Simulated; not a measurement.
# Photoemission of amorphous Si3N4, part 4 of 8

Wanted: XPS lines and valence band of amorphous Si3N4, from a random start taken through short hot and cool dynamics.

DFT, PBEsol, plane-wave PAW, scalar-relativistic; PAW set soft_1.

So far. Step 4 (Dynamics at 1925 K): Beyond half the shortest lattice vector, 3.9 Å, g(r) counts periodic images.

## (5) Dynamics at 300 K

A short run with the thermostat set to 300 K, starting from rest and too brief to equilibrate, lets it settle further; the cutoff and mesh are cut down, since only a plausible structure is wanted.

The input, input.yaml:

```yaml
crystal:
  lattice:
    - [7.8404173681, 0.0, 0.0]
    - [0.0, 7.8404173681, 0.0]
    - [0.0, 0.0, 7.8404173681]
  atoms:
    - { symbol: Si, position: [0.6205818024, 1.0992994503, 0.8446659228] }
    - { symbol: Si, position: [0.1627176013, 0.8717632245, 0.8685657161] }
    - { symbol: Si, position: [0.4536443588, 0.8059295615, 0.6617208454] }
    - { symbol: Si, position: [0.4226388848, 0.3281483135, 0.0536648696] }
    - { symbol: Si, position: [0.4371554517, 0.5478729811, 0.8393275412] }
    - { symbol: Si, position: [0.5140747147, 0.7231502906, 0.146891578] }
    - { symbol: Si, position: [0.140765813, 0.6562149581, 0.1856035563] }
    - { symbol: Si, position: [0.9402336338, 1.0324329376, 0.68788159] }
    - { symbol: Si, position: [0.4147451727, -0.0946533174, 0.4007564873] }
    - { symbol: Si, position: [0.1198844308, 1.3585891073, 0.3338737194] }
    - { symbol: Si, position: [0.740406625, 1.2234212009, 0.2495510235] }
    - { symbol: Si, position: [0.3925267172, 0.2112438711, 0.3653071093] }
    - { symbol: Si, position: [0.9908217504, 0.467185654, 1.0340693066] }
    - { symbol: Si, position: [0.2178220976, 0.2674322938, -0.2791759467] }
    - { symbol: Si, position: [0.6465347364, 0.5445479358, 0.4805880952] }
    - { symbol: Si, position: [0.8764880093, 0.4267780005, 0.738532137] }
    - { symbol: Si, position: [0.8030618675, 0.7641727384, -0.0221175146] }
    - { symbol: Si, position: [0.9447292968, 0.6923060964, 0.4338267558] }
    - { symbol: "N", position: [0.7959524295, 1.2185325786, 0.7508484119] }
    - { symbol: "N", position: [-0.1719868319, 1.0695103326, 0.3646757049] }
    - { symbol: "N", position: [0.5471726598, 0.0035201683, 0.6659689299] }
    - { symbol: "N", position: [0.3016906226, 0.7111083172, 0.7912888487] }
    - { symbol: "N", position: [0.2231723319, 1.2507089727, 0.5100250796] }
    - { symbol: "N", position: [0.3107183258, 0.9185937001, 0.0412392582] }
    - { symbol: "N", position: [0.1548954528, 0.5947569336, 0.4124984369] }
    - { symbol: "N", position: [0.2881923437, 0.8304725748, 0.1893796476] }
    - { symbol: "N", position: [0.583363082, 0.3391867738, 0.4033451423] }
    - { symbol: "N", position: [0.6250738423, 1.2090761586, 1.0639675111] }
    - { symbol: "N", position: [0.9435494769, 0.8389578577, -0.189037228] }
    - { symbol: "N", position: [0.830393615, 0.563175366, -0.0713022518] }
    - { symbol: "N", position: [0.6033342743, 0.8477404193, -0.0143072417] }
    - { symbol: "N", position: [0.5595070667, 0.7178457786, 0.3563419929] }
    - { symbol: "N", position: [-0.0654325826, 0.7446870339, 0.1966125819] }
    - { symbol: "N", position: [-0.1179871502, 0.9569462576, 0.4898130874] }
    - { symbol: "N", position: [0.4696361858, 0.536024849, 0.061946904] }
    - { symbol: "N", position: [0.1521142843, 1.0504108301, 0.7355789037] }
    - { symbol: "N", position: [0.2732221075, 0.2809181776, 0.198461947] }
    - { symbol: "N", position: [0.5669979059, 0.6097599656, 0.6726249786] }
    - { symbol: "N", position: [0.0769018706, 0.4030024075, -0.1802306971] }
    - { symbol: "N", position: [0.9390388531, 0.3278789764, 0.1913641774] }
    - { symbol: "N", position: [0.4112936251, 0.3342580341, -0.1642601388] }
    - { symbol: "N", position: [0.8500844191, 0.4997030013, 0.5243645988] }
kpoints:
  mp_grid: { grid: [1, 1, 1] }
scf:
  occupations: { method: fermi_dirac, width: 0.1 }
  n_extra_bands: 27
hamiltonian:
  xc: pbesol
  pseudopotentials: { kind: paw, paw: { folder: soft_1 }, xc_functional: pbe }
output:
  forces: true
basis:
  ecutwfc: 320
md:
  timestep: 1.5
  n_steps: 264
  ensemble: nvt_langevin
  temperature: 300
  seed: 2
```

On the command line:

```
> dft run input.yaml --threads 8 --pin off --max-ram 23552MiB --backend cpu --events-out ev --progress --plain --runs-dir out
```

Numbers of over 12 decimals in the logs are rounded to 6 here.

The program printed:

```text
[...]
Crystal: 42 atoms, lattice volume = 481.967 Å³
Basis set: ecut = 320 eV, 6235 PW (Γ), exchange–correlation on 96×96×96 points (8 copies of the dense FFT grid, shifted against one another)
Bands: 123, of which v1, the nominal top of the filled ones, is band 96 counted from 1 (95 counted from 0)
Symmetry: 1 space group operations
k-points: 1
[...]
SCF iter   1: F=—  HF=-20312.402880 eV  |F-HF|=—  |Δ(HF+E_count)|=         —  Δρ=1.28e-1  dr2=9.45e1  ethr=3.10e-3  ⟨swp⟩=7.0  Hψ=628  notcnv=0  defer=10
[...]
SCF iter  14: F=-20284.886385 eV  HF=-20284.886385 eV  |F-HF|=1.52e-8  |Δ(HF+E_count)|=   1.34e-8  Δρ=1.24e-6  dr2=2.74e-8  ethr=2.19e-11  ⟨swp⟩=4.0  Hψ=416  notcnv=0
SCF 1 converged in 14 iterations: F = -20284.886385 eV  dr2 = 2.74e-8
[...]
md step     0: t =     0.00 fs  T =     0.0 K  F+E_penalty+E_count = -20284.88638468 eV  E_kin = 0.000000 eV  (14 SCF iters)
[...]
SCF iter  12: F=-20285.084155 eV  HF=-20285.084155 eV  |F-HF|=1.32e-8  |Δ(HF+E_count)|=   3.71e-9  Δρ=2.17e-6  dr2=2.16e-8  ethr=2.19e-11  ⟨swp⟩=4.0  Hψ=397  notcnv=0
SCF 2 converged in 12 iterations: F = -20285.084155 eV  dr2 = 2.16e-8
md step     1: t =     1.50 fs  T =    48.9 K  F+E_penalty+E_count = -20285.08415531 eV  E_kin = 0.265529 eV  (12 SCF iters)
[...]
SCF iter  14: F=-20285.601942 eV  HF=-20285.601942 eV  |F-HF|=1.28e-8  |Δ(HF+E_count)|=   1.59e-9  Δρ=1.93e-6  dr2=2.17e-8  ethr=2.19e-11  ⟨swp⟩=4.0  Hψ=390  notcnv=0
SCF 3 converged in 14 iterations: F = -20285.601942 eV  dr2 = 2.17e-8
[...]
md step     2: t =     3.00 fs  T =   143.5 K  F+E_penalty+E_count = -20285.60194240 eV  E_kin = 0.778984 eV  (14 SCF iters)
[... from here on, the SCF cycles and remarks between the steps are left out ...]
md step     3: t =     4.50 fs  T =   289.0 K  F+E_penalty+E_count = -20286.32487676 eV  E_kin = 1.569003 eV  (15 SCF iters)
md step     4: t =     6.00 fs  T =   427.6 K  F+E_penalty+E_count = -20287.11452576 eV  E_kin = 2.321595 eV  (17 SCF iters)
md step     5: t =     7.50 fs  T =   527.7 K  F+E_penalty+E_count = -20287.80881586 eV  E_kin = 2.864871 eV  (10 SCF iters)
md step     6: t =     9.00 fs  T =   594.9 K  F+E_penalty+E_count = -20288.32183003 eV  E_kin = 3.229721 eV  (11 SCF iters)
md step     7: t =    10.50 fs  T =   643.1 K  F+E_penalty+E_count = -20288.67114796 eV  E_kin = 3.491519 eV  (11 SCF iters)
md step     8: t =    12.00 fs  T =   682.4 K  F+E_penalty+E_count = -20288.93430864 eV  E_kin = 3.704796 eV  (12 SCF iters)
md step     9: t =    13.50 fs  T =   736.6 K  F+E_penalty+E_count = -20289.16229293 eV  E_kin = 3.998693 eV  (11 SCF iters)
md step    10: t =    15.00 fs  T =   759.6 K  F+E_penalty+E_count = -20289.33466284 eV  E_kin = 4.123867 eV  (14 SCF iters)
md step    11: t =    16.50 fs  T =   780.4 K  F+E_penalty+E_count = -20289.41355566 eV  E_kin = 4.236924 eV  (12 SCF iters)
md step    12: t =    18.00 fs  T =   759.0 K  F+E_penalty+E_count = -20289.40976079 eV  E_kin = 4.120722 eV  (11 SCF iters)
md step    13: t =    19.50 fs  T =   760.6 K  F+E_penalty+E_count = -20289.36865631 eV  E_kin = 4.128973 eV  (10 SCF iters)
md step    14: t =    21.00 fs  T =   734.8 K  F+E_penalty+E_count = -20289.35107070 eV  E_kin = 3.989285 eV  (10 SCF iters)
md step    15: t =    22.50 fs  T =   721.5 K  F+E_penalty+E_count = -20289.39274488 eV  E_kin = 3.916794 eV  (9 SCF iters)
md step    16: t =    24.00 fs  T =   725.3 K  F+E_penalty+E_count = -20289.49274767 eV  E_kin = 3.937748 eV  (7 SCF iters)
md step    17: t =    25.50 fs  T =   768.2 K  F+E_penalty+E_count = -20289.64991082 eV  E_kin = 4.170560 eV  (9 SCF iters)
md step    18: t =    27.00 fs  T =   776.0 K  F+E_penalty+E_count = -20289.83156217 eV  E_kin = 4.212983 eV  (9 SCF iters)
md step    19: t =    28.50 fs  T =   775.0 K  F+E_penalty+E_count = -20290.00219285 eV  E_kin = 4.207475 eV  (9 SCF iters)
md step    20: t =    30.00 fs  T =   783.8 K  F+E_penalty+E_count = -20290.12233553 eV  E_kin = 4.255103 eV  (12 SCF iters)
md step    21: t =    31.50 fs  T =   787.0 K  F+E_penalty+E_count = -20290.15692400 eV  E_kin = 4.272369 eV  (8 SCF iters)
md step    22: t =    33.00 fs  T =   784.6 K  F+E_penalty+E_count = -20290.08813075 eV  E_kin = 4.259491 eV  (8 SCF iters)
md step    23: t =    34.50 fs  T =   750.0 K  F+E_penalty+E_count = -20289.94720743 eV  E_kin = 4.071456 eV  (8 SCF iters)
md step    24: t =    36.00 fs  T =   729.5 K  F+E_penalty+E_count = -20289.82802317 eV  E_kin = 3.960668 eV  (7 SCF iters)
md step    25: t =    37.50 fs  T =   693.3 K  F+E_penalty+E_count = -20289.78034119 eV  E_kin = 3.763754 eV  (7 SCF iters)
md step    26: t =    39.00 fs  T =   697.5 K  F+E_penalty+E_count = -20289.80216379 eV  E_kin = 3.786546 eV  (7 SCF iters)
md step    27: t =    40.50 fs  T =   661.5 K  F+E_penalty+E_count = -20289.83972394 eV  E_kin = 3.591122 eV  (7 SCF iters)
md step    28: t =    42.00 fs  T =   668.1 K  F+E_penalty+E_count = -20289.84605712 eV  E_kin = 3.626813 eV  (8 SCF iters)
md step    29: t =    43.50 fs  T =   666.1 K  F+E_penalty+E_count = -20289.83137624 eV  E_kin = 3.615942 eV  (7 SCF iters)
md step    30: t =    45.00 fs  T =   657.3 K  F+E_penalty+E_count = -20289.81692914 eV  E_kin = 3.568302 eV  (10 SCF iters)
md step    31: t =    46.50 fs  T =   647.9 K  F+E_penalty+E_count = -20289.79398000 eV  E_kin = 3.517363 eV  (6 SCF iters)
md step    32: t =    48.00 fs  T =   659.7 K  F+E_penalty+E_count = -20289.75905851 eV  E_kin = 3.581415 eV  (8 SCF iters)
md step    33: t =    49.50 fs  T =   654.5 K  F+E_penalty+E_count = -20289.70522080 eV  E_kin = 3.553483 eV  (6 SCF iters)
md step    34: t =    51.00 fs  T =   617.0 K  F+E_penalty+E_count = -20289.65433519 eV  E_kin = 3.349734 eV  (6 SCF iters)
md step    35: t =    52.50 fs  T =   586.4 K  F+E_penalty+E_count = -20289.62488425 eV  E_kin = 3.183587 eV  (7 SCF iters)
md step    36: t =    54.00 fs  T =   585.1 K  F+E_penalty+E_count = -20289.64132942 eV  E_kin = 3.176712 eV  (7 SCF iters)
md step    37: t =    55.50 fs  T =   603.9 K  F+E_penalty+E_count = -20289.71345031 eV  E_kin = 3.278307 eV  (7 SCF iters)
md step    38: t =    57.00 fs  T =   616.6 K  F+E_penalty+E_count = -20289.79440964 eV  E_kin = 3.347499 eV  (7 SCF iters)
md step    39: t =    58.50 fs  T =   628.9 K  F+E_penalty+E_count = -20289.87114433 eV  E_kin = 3.414284 eV  (7 SCF iters)
[...]
md step    51: t =    76.50 fs  T =   483.0 K  F+E_penalty+E_count = -20289.83570761 eV  E_kin = 2.622369 eV  (7 SCF iters)
md step    52: t =    78.00 fs  T =   496.1 K  F+E_penalty+E_count = -20289.91502286 eV  E_kin = 2.693456 eV  (6 SCF iters)
md step    53: t =    79.50 fs  T =   494.4 K  F+E_penalty+E_count = -20289.98627048 eV  E_kin = 2.683873 eV  (8 SCF iters)
md step    54: t =    81.00 fs  T =   510.0 K  F+E_penalty+E_count = -20290.04975146 eV  E_kin = 2.768851 eV  (7 SCF iters)
md step    55: t =    82.50 fs  T =   508.1 K  F+E_penalty+E_count = -20290.09634207 eV  E_kin = 2.758556 eV  (8 SCF iters)
md step    56: t =    84.00 fs  T =   514.6 K  F+E_penalty+E_count = -20290.14446626 eV  E_kin = 2.793634 eV  (7 SCF iters)
md step    57: t =    85.50 fs  T =   509.0 K  F+E_penalty+E_count = -20290.20483180 eV  E_kin = 2.763303 eV  (6 SCF iters)
md step    58: t =    87.00 fs  T =   487.4 K  F+E_penalty+E_count = -20290.27801014 eV  E_kin = 2.646137 eV  (6 SCF iters)
md step    59: t =    88.50 fs  T =   490.3 K  F+E_penalty+E_count = -20290.36932769 eV  E_kin = 2.661995 eV  (7 SCF iters)
md step    60: t =    90.00 fs  T =   518.0 K  F+E_penalty+E_count = -20290.46450278 eV  E_kin = 2.812048 eV  (11 SCF iters)
md step    61: t =    91.50 fs  T =   520.6 K  F+E_penalty+E_count = -20290.52477940 eV  E_kin = 2.826164 eV  (8 SCF iters)
SCF iter   1: F=—  HF=-20290.545092 eV  |F-HF|=—  |Δ(HF+E_count)|=         —  Δρ=4.29e-4  dr2=1.16e-3  ethr=2.46e-6  ⟨swp⟩=5.0  Hψ=331  notcnv=0  defer=19
[...]
SCF iter   8: F=-20290.544603 eV  HF=-20290.544603 eV  |F-HF|=1.78e-8  |Δ(HF+E_count)|=   2.04e-9  Δρ=2.50e-6  dr2=2.91e-8  ethr=2.19e-11  ⟨swp⟩=3.0  Hψ=489  notcnv=0
SCF 63 converged in 8 iterations: F = -20290.544603 eV  dr2 = 2.91e-8
md step    62: t =    93.00 fs  T =   536.0 K  F+E_penalty+E_count = -20290.54460287 eV  E_kin = 2.910142 eV  (8 SCF iters)
SCF iter   1: F=—  HF=-20290.536287 eV  |F-HF|=—  |Δ(HF+E_count)|=         —  Δρ=3.58e-4  dr2=6.00e-4  ethr=6.03e-6  ⟨swp⟩=3.0  Hψ=292  notcnv=0  defer=19
[...]
SCF iter   7: F=-20290.535857 eV  HF=-20290.535857 eV  |F-HF|=2.25e-8  |Δ(HF+E_count)|=   1.98e-9  Δρ=2.45e-6  dr2=3.15e-8  ethr=2.19e-11  ⟨swp⟩=4.0  Hψ=415  notcnv=0
SCF 64 converged in 7 iterations: F = -20290.535857 eV  dr2 = 3.15e-8
[...]
```

The job ended after 4.7 min (8 threads of Arm Neoverse N1, shared host; peak memory 0.47 GiB).

Rows from the run:

| time (fs) | T (K) | potential (meV/atom) |
| --- | --- | --- |
| 0.0 | 0 | 0.0 |
| 27.0 | 776 | -117.7 |
| 52.5 | 586 | -112.8 |
| 79.5 | 494 | -121.4 |
| 105.0 | 553 | -143.5 |
| 132.0 | 481 | -148.4 |
| 159.0 | 353 | -143.9 |
| 184.5 | 410 | -162.4 |
| 211.5 | 381 | -162.4 |
| 237.0 | 334 | -166.3 |
| 264.0 | 324 | -158.8 |
| 291.0 | 335 | -161.1 |
| 316.5 | 317 | -166.0 |
| 343.5 | 305 | -167.1 |
| 369.0 | 306 | -166.0 |
| 396.0 | 266 | -162.5 |

Mean square displacement at the end: Si 0.079 Å², N 0.14 Å².

The pair distribution g(r) has structure finer than the step of the table below, so its rows give means over 0.2 Å, whole bins alone (the curve runs from 0.0343 to 5.45 Å). Peaks (Å: height): N–N 1.27: 1.20, 2.44: 1.15, 2.78: 3.52, 3.74: 1.18, 4.70: 1.66, 4.84: 1.60, 5.32: 1.63; N–Si 1.75: 11.9, 4.01: 2.22; Si–Si 2.50: 2.48, 2.71: 1.41, 2.92: 2.03, 3.12: 2.43, 4.29: 1.34, 4.49: 2.78, 5.32: 1.33.

From the last frames. Pair distribution g(r) against r; means over each step:

| r (Å) | N–N | N–Si | Si–Si |
| --- | --- | --- | --- |
| 1.0 | 0 | 0 | 0 |
| 1.2 | 0.300 | 0 | 0 |
| 1.4 | 0.351 | 0 | 0 |
| 1.6 | 0.0772 | 2.37 | 0 |
| 1.8 | 0 | 6.65 | 0 |
| 2.0 | 0 | 0.419 | 0.00876 |
| 2.2 | 0.00269 | 0.124 | 0.239 |
| 2.4 | 0.718 | 0 | 0.763 |
| 2.6 | 1.15 | 0.0591 | 1.64 |
| 2.8 | 2.82 | 0.374 | 1.08 |
| 3.0 | 1.84 | 0.785 | 1.61 |
| 3.2 | 1.17 | 0.775 | 1.91 |
| 3.4 | 0.658 | 0.678 | 0.868 |
| 3.6 | 0.753 | 1.05 | 0.699 |
| 3.8 | 0.770 | 1.58 | 0.596 |
| 4.0 | 0.567 | 1.75 | 0.621 |
| 4.2 | 0.701 | 1.41 | 0.811 |
| 4.4 | 0.961 | 1.36 | 1.37 |
| 4.6 | 1.18 | 1.01 | 1.30 |
| 4.8 | 1.34 | 0.620 | 1.17 |
| 5.0 | 1.04 | 0.623 | 0.891 |
| 5.2 | 1.14 | 0.818 | 1.01 |

Beyond half the shortest lattice vector, 3.9 Å, g(r) counts periodic images.

Numbers from this step:

```yaml
free_energy: -20291.7110 eV
energy_at_zero_smearing: -20291.6705 eV
smearing_term_ts: 0.08098 eV
fermi_energy: 7.427 eV
gap_by_band_count: 0.6285 eV
```

(Continued in part 5 of 8.)

[Logs are printed without paths, hosts, clocks, repeated set-up lines and the standing remarks that a program may print on its own settings, such as how far it seeks lower states.]

[Hosts, paths, dates, database ids (printed as entryN), source tags and the programs' standing remarks are cut or masked in the printed files.]

[Maps of the electrostatic potential energy from the program leave out the sawtooth potential of an applied field or a dipole correction, so their vacuum need not be flat; work functions include it.]
